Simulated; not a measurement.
# Al11Ga5 (Ga on 31 % of the Al sites, one arrangement): core-level shifts

Wanted: how composition and neighbours shift and broaden the core lines of Al11Ga5 (Ga on 31 % of the Al sites, one arrangement).

Method: DFT, PBEsol, plane-wave PAW, default files, scalar-relativistic.

**1. The structure**

The structure is monoclinic, space group C2 (No. 5). Conventional cell: a = 8.281 Å, b = 11.711 Å, c = 7.171 Å, α = 90.00°, β = 125.26°, γ = 90.00°. Ga has 9 Al at 2.93 Å and 3 Ga at 2.93 Å nearest. Nearest to Ga lie 8 Al at 2.93 Å and 4 Ga at 2.93 Å. Nearest to Al lie 4 Ga at 2.93 Å and 8 Al at 2.93 Å. Al has 4 Ga at 2.93 Å and 8 Al at 2.93 Å nearest. Al has 3 Ga at 2.93 Å and 9 Al at 2.93 Å nearest. It derives from Al. How the cell was made: random alloy; site: Al; solute: Ga; fraction 0.3125; sites picked by the rule 'random', which a small cell need not show; lattice typed at the start. Farther neighbours are not listed.

**2. Relaxation**

Atoms near a foreign or missing neighbour move off the ideal sites, so they are relaxed first.

Contents of input.yaml:

```yaml
crystal:
  lattice:
    - [-4.1403376482, 4.1403376482, 4.1403376482]
    - [4.1403376482, -4.1403376482, 4.1403376482]
    - [4.1403376482, 4.1403376482, -4.1403376482]
  atoms:
    - { symbol: Ga, position: [0.0, 0.25, 0.75] }
    - { symbol: Ga, position: [0.0, 0.5, 0.5] }
    - { symbol: Ga, position: [0.0, 0.75, 0.25] }
    - { symbol: Al, position: [0.25, 0.0, 0.75] }
    - { symbol: Al, position: [0.0, 0.0, 0.0] }
    - { symbol: Al, position: [0.25, 0.25, 0.5] }
    - { symbol: Ga, position: [0.25, 0.5, 0.25] }
    - { symbol: Al, position: [0.5, 0.75, 0.75] }
    - { symbol: Ga, position: [0.25, 0.75, 0.0] }
    - { symbol: Al, position: [0.5, 0.0, 0.5] }
    - { symbol: Al, position: [0.5, 0.25, 0.25] }
    - { symbol: Al, position: [0.75, 0.5, 0.75] }
    - { symbol: Al, position: [0.5, 0.5, 0.0] }
    - { symbol: Al, position: [0.75, 0.75, 0.5] }
    - { symbol: Al, position: [0.75, 0.0, 0.25] }
    - { symbol: Al, position: [0.75, 0.25, 0.0] }
kpoints:
  mp_grid: { grid: [4, 4, 4] }
scf:
  occupations: { method: fermi_dirac, width: 0.08 }
  n_extra_bands: 16
hamiltonian:
  xc: pbesol
  pseudopotentials: { kind: paw }
output:
  forces: true
relax:
  f_tol: 0.04
  max_steps: 35
```

Command:

```sh
> dft run input.yaml --threads 4 --pin off --max-ram 14336MiB --backend cpu --events-out ev --progress --plain --runs-dir out
```

Numbers of over 12 decimals in the logs are rounded to 6 here.

Output:

```text
scf.n_extra_bands = 16 over 49 filled bands (N_el = 98.0): the run solves 65 bands
Engine: dft, aarch64-unknown-linux-gnu
Pseudopotentials: kind: paw
Pseudopotential: Ga, paw, valence charge 13, recommended cutoff 420 eV (normal), Ga.paw
Pseudopotential: Al, paw, valence charge 3, recommended cutoff 420 eV (normal), Al.paw
Functional definition: PBEsol
  exchange = pbesol_x
  correlation = pbesol_c
Crystal: 16 atoms, lattice volume = 283.901 Å³
Basis set: ecut = 420 eV, 5473 PW (Γ), exchange–correlation on 96×96×96 points (8 copies of the dense FFT grid, shifted against one another)
Bands: 65, of which v1, the nominal top of the filled ones, is band 49 counted from 1 (48 counted from 0)
Symmetry: 2 space group operations
Space group: C2 (ITA 5), of the structure as read, at distance tolerance 6.6e-5 Å
k-points: 24 of 64 (time reversal used)
Non-local potential: Ga, projectors of the file, l = 0: 2, l = 1: 2, l = 2: 3, l = 3: 1
Non-local potential: Al, projectors of the file, l = 0: 2, l = 1: 2, l = 2: 1
PAW form: soft (Blöchl's): semilocal exchange-correlation on the pseudo side does not see the compensation charge
PAW frozen core: Ga, regenerated for the run's functional, and the local potential with it (the file was generated under x = pbe(κ = 0.804, μ = 0.219515), c = pbe(β = 0.066725))
PAW frozen core: Al, regenerated for the run's functional, and the local potential with it (the file was generated under x = pbe(κ = 0.804, μ = 0.219515), c = pbe(β = 0.066725))
PAW one-centre angular grid: Ga, 590 points (default); XC on 64 Gauss nodes
PAW one-centre angular grid: Al, 110 points (default); XC on 64 Gauss nodes
Initial density: superposition of atomic densities (neutral atoms: chi_scale 0, normalization atom), corrected by the library's trained network
Initial wavefunctions: pseudopotential atomic-orbital guess
Functional: x = pbesol(κ = 0.804, μ = 0.123457), c = pbesol(β = 0.046)
SCF iter   1: F=—  HF=-24485.829486 eV  |F-HF|=—  |Δ(HF+E_count)|=         —  Δρ=1.35e-3  dr2=1.72e-2  ethr=1.77e-3  ⟨swp⟩=6.0  Hψ=6193  notcnv=0  defer=8
preconditioner: auto → Kerker (q_TF=auto, 2.285 Å⁻¹)  [metal: Δε(μ)=0.015 eV  Ē_g=11.971 eV  σ=0.080 eV  W_gap=0.05  n_scr=54 (ndim 8)  ℏωp=21.8 eV  f_vac=0.000  D(μ)=3.47/eV (n_scr^D=12)]
SCF iter   2: F=—  HF=-24485.821367 eV  |F-HF|=—  |Δ(HF+E_count)|=   8.12e-3  Δρ=9.35e-4  dr2=6.15e-3  ethr=1.76e-5  ⟨swp⟩=1.3  Hψ=1811  notcnv=0  defer=16
SCF iter   3: F=—  HF=-24485.821588 eV  |F-HF|=—  |Δ(HF+E_count)|=   2.22e-4  Δρ=1.05e-3  dr2=2.07e-3  ethr=6.27e-6  ⟨swp⟩=2.0  Hψ=2675  notcnv=0  defer=16
SCF iter   4: F=—  HF=-24485.819650 eV  |F-HF|=—  |Δ(HF+E_count)|=   1.94e-3  Δρ=3.40e-4  dr2=2.36e-4  ethr=2.11e-6  ⟨swp⟩=2.0  Hψ=2226  notcnv=0  defer=16
SCF iter   5: F=—  HF=-24485.819505 eV  |F-HF|=—  |Δ(HF+E_count)|=   1.44e-4  Δρ=4.89e-5  dr2=5.61e-6  ethr=2.41e-7  ⟨swp⟩=2.0  Hψ=2682  notcnv=0  defer=16
SCF iter   6: F=-24485.819501 eV  HF=-24485.819505 eV  |F-HF|=3.46e-6  |Δ(HF+E_count)|=   8.01e-7  Δρ=2.35e-5  dr2=1.11e-6  ethr=5.73e-9  ⟨swp⟩=3.1  Hψ=4075  notcnv=0
SCF 1 converged in 6 iterations: F = -24485.819501 eV  dr2 = 1.11e-6
  greatest PAW one-centre occupation: 0.994 electrons in one spin orbital (limit 2), on the Ga atom at site 1 (counted from 0), in its partial waves of l = 2
relax step   1: F+E_penalty+E_count = -24485.81950121 eV  Δ(F+E_penalty+E_count) = +0.000e0 eV  max|allowed force component| = 1.053e-1 eV/Å  Δτ_max = 0.0000 Å  (6 SCF iters, dr2 threshold 4.00e-5 eV, accepted)
Initial density: handed on by an earlier stage of this run
Initial wavefunctions: those handed on with the density
iter 1 solved again at ethr=4.24e-6 eV; its pass at ethr=3.10e-3 eV (dr2=4.16e-3 eV) is discarded
SCF iter   1: F=—  HF=-24485.826398 eV  |F-HF|=—  |Δ(HF+E_count)|=         —  Δρ=1.20e-3  dr2=4.35e-3  ethr=4.24e-6  ⟨swp⟩=2.0  Hψ=4383  notcnv=0  defer=50
preconditioner: auto → Kerker (q_TF=auto, 2.285 Å⁻¹)  [metal: Δε(μ)=0.026 eV  Ē_g=11.949 eV  σ=0.080 eV  W_gap=0.08  n_scr=54 (ndim 8)  ℏωp=21.8 eV  f_vac=0.000  D(μ)=3.60/eV (n_scr^D=12)]
SCF iter   2: F=—  HF=-24485.825889 eV  |F-HF|=—  |Δ(HF+E_count)|=   5.08e-4  Δρ=6.68e-4  dr2=1.80e-3  ethr=4.24e-6  ⟨swp⟩=1.0  Hψ=1510  notcnv=0  defer=50
SCF iter   3: F=—  HF=-24485.825548 eV  |F-HF|=—  |Δ(HF+E_count)|=   3.42e-4  Δρ=1.01e-4  dr2=1.74e-5  ethr=1.83e-6  ⟨swp⟩=2.0  Hψ=1875  notcnv=0  defer=50
SCF iter   4: F=—  HF=-24485.825484 eV  |F-HF|=—  |Δ(HF+E_count)|=   6.35e-5  Δρ=4.95e-5  dr2=4.92e-6  ethr=1.78e-8  ⟨swp⟩=2.0  Hψ=2731  notcnv=0  defer=50
SCF iter   5: F=—  HF=-24485.825479 eV  |F-HF|=—  |Δ(HF+E_count)|=   5.47e-6  Δρ=1.00e-5  dr2=4.31e-7  ethr=5.02e-9  ⟨swp⟩=2.0  Hψ=2685  notcnv=0  defer=50
SCF iter   6: F=-24485.825479 eV  HF=-24485.825479 eV  |F-HF|=2.07e-8  |Δ(HF+E_count)|=   2.50e-8  Δρ=2.31e-6  dr2=3.19e-8  ethr=1.02e-10  ⟨swp⟩=4.0  Hψ=4556  notcnv=0
SCF 2 converged in 6 iterations: F = -24485.825479 eV  dr2 = 3.19e-8
relax step   2: F+E_penalty+E_count = -24485.82547864 eV  Δ(F+E_penalty+E_count) = -5.977e-3 eV  max|allowed force component| = 3.550e-2 eV/Å  Δτ_max = 0.0275 Å  (6 SCF iters, accepted)
SCF converged after 6 iterations
Free energy (F): -24485.825479 eV
Harris-Foulkes:  -24485.825479 eV  (|F-HF|=2.07e-8)
Internal energy: -24485.749083 eV  (E = F + TS)
E sigma→0 (E₀):  -24485.787281 eV
Entropy (-TS):   -0.076396 eV (-4.775 meV/atom)
Fermi energy:    8.248810 eV
--- Per-component energies (eV) ---
  E_band       = -147.503367
  E_kinetic    = 814.469097
  E_local      = -12078.154936  (includes V_loc(G=0)·N_el)
  E_nonlocal   = 2232.180528
  E_hartree    = 5781.408965
  E_xc         = -772.926239
  E_vxc        = -606.537203  (∫ρ·V_xc dr)
  E_paw        = -14734.474922  (= ΣΔE_a)
  E_vpaw       = -2072.266661  (= ΣTr[D̂ρ^β])
  E_aug_tail   = -0.000584  (compensation charges beyond the density's cutoff)
  E_ewald      = -5732.776410
  E_core_change = 4.525418  (= ΣΔE_core)
  E_smearing   = -0.076396  (= −TS)
  E_closure    = -0.000000  (closes the sum)
  Σ components = -24485.825479   (vs F -24485.825479, Δ=0.00e0)
--- Forces (eV/Å), atoms counted from 1 ---
  atom   1  Ga     0.00765195    -0.00289823     0.00170343
  atom   2  Ga     0.00000000     0.00616604     0.00616604
  atom   3  Ga    -0.00765195     0.00170343    -0.00289823
  atom   4  Al    -0.01133876    -0.00712761    -0.00765141
  atom   5  Al     0.00000000     0.00469899     0.00469899
  atom   6  Al     0.01133876    -0.00765141    -0.00712761
  atom   7  Ga     0.00537939    -0.01489554     0.00035439
  atom   8  Al     0.00000000    -0.01642039    -0.01642039
  atom   9  Ga    -0.00537939     0.00035439    -0.01489554
  atom  10  Al    -0.00840180    -0.00820461    -0.01150595
  atom  11  Al     0.00000000    -0.00188241    -0.00188241
  atom  12  Al    -0.00589753     0.03550082     0.00790638
  atom  13  Al     0.00840180    -0.01150595    -0.00820461
  atom  14  Al    -0.00668222     0.00132931     0.01292633
  atom  15  Al     0.00668222     0.01292633     0.00132931
  atom  16  Al     0.00589753     0.00790638     0.03550082
  max |Σ_I F_I| component: 4.74e-7 eV/Å
--- Relaxed structure (2 steps of the walk, 2 accepted, 0 SCFs on fresh bases) ---
  F+E_penalty+E_count = -24485.82547864 eV   max|allowed force component| = 3.550e-2 eV/Å
  atoms:
    - { symbol: Ga, position: [-0.00230595, 0.245306, 0.747570] }
    - { symbol: Ga, position: [-0.00127999, 0.499360, 0.499360] }
    - { symbol: Ga, position: [-0.00230595, 0.752388, 0.250124] }
    - { symbol: Al, position: [0.251428, 0.000992345, 0.751081] }
    - { symbol: Al, position: [-0.000281211, -0.000140606, -0.000140606] }
    - { symbol: Al, position: [0.251428, 0.250436, 0.500347] }
    - { symbol: Ga, position: [0.252924, 0.499168, 0.252255] }
    - { symbol: Al, position: [0.502453, 0.751227, 0.751227] }
    - { symbol: Ga, position: [0.252924, 0.753755, 0.000668479] }
    - { symbol: Al, position: [0.500585, 0.000869469, 0.500983] }
    - { symbol: Al, position: [0.500125, 0.250062, 0.250062] }
    - { symbol: Al, position: [0.747849, 0.499533, 0.748860] }
    - { symbol: Al, position: [0.500585, 0.499716, -0.000398426] }
    - { symbol: Al, position: [0.749011, 0.749180, 0.500146] }
    - { symbol: Al, position: [0.749011, -0.000168118, 0.248865] }
    - { symbol: Al, position: [0.747849, 0.248316, -0.00101041] }
```

The job ended after 14 s (4 threads of Arm Neoverse V1, shared host; peak memory 0.87 GiB; 54 s of CPU time).

The steps of the relaxation:

```csv
step,energy less that of the first step (eV),largest force component (eV/Å)
1,0.0000,0.1053
2,-0.0060,0.0355
```

The run keeps the 2 symmetry operations that it works with, so distortions that break them were not tested.

The atoms that moved most (Å):

```csv
atom,dx,dy,dz,length
Ga3,0.020,-0.019,0.000,0.027
Ga1,-0.020,0.000,-0.019,0.027
Ga9,0.006,-0.001,0.025,0.026
Ga7,-0.006,0.025,-0.001,0.026
Al8,0.000,0.010,0.010,0.014
Al12,0.002,-0.012,-0.006,0.013
Al16,-0.002,-0.006,-0.012,0.013
Al4,0.003,0.006,0.006,0.009
```

Numbers from this step:

```
free energy             : -24485.8255 eV
energy at zero smearing : -24485.7873 eV
smearing term TS        : 0.07640 eV
Fermi energy            : 8.249 eV
symmetry operations     : 2
```

The relaxation ends 0.4 meV an atom lower, with a largest force component of 0.036 eV/Å.

(Continued in part 2 of 3.)

[Logs are printed without paths, hosts, clocks, repeated set-up lines and the standing remarks that a program may print on its own settings, such as how far it seeks lower states.]

[Hosts, paths, dates, database ids (printed as entryN), source tags and the programs' standing remarks are cut or masked in the printed files.]

[Maps of the electrostatic potential energy from the program leave out the sawtooth potential of an applied field or a dipole correction, so their vacuum need not be flat; work functions include it.]
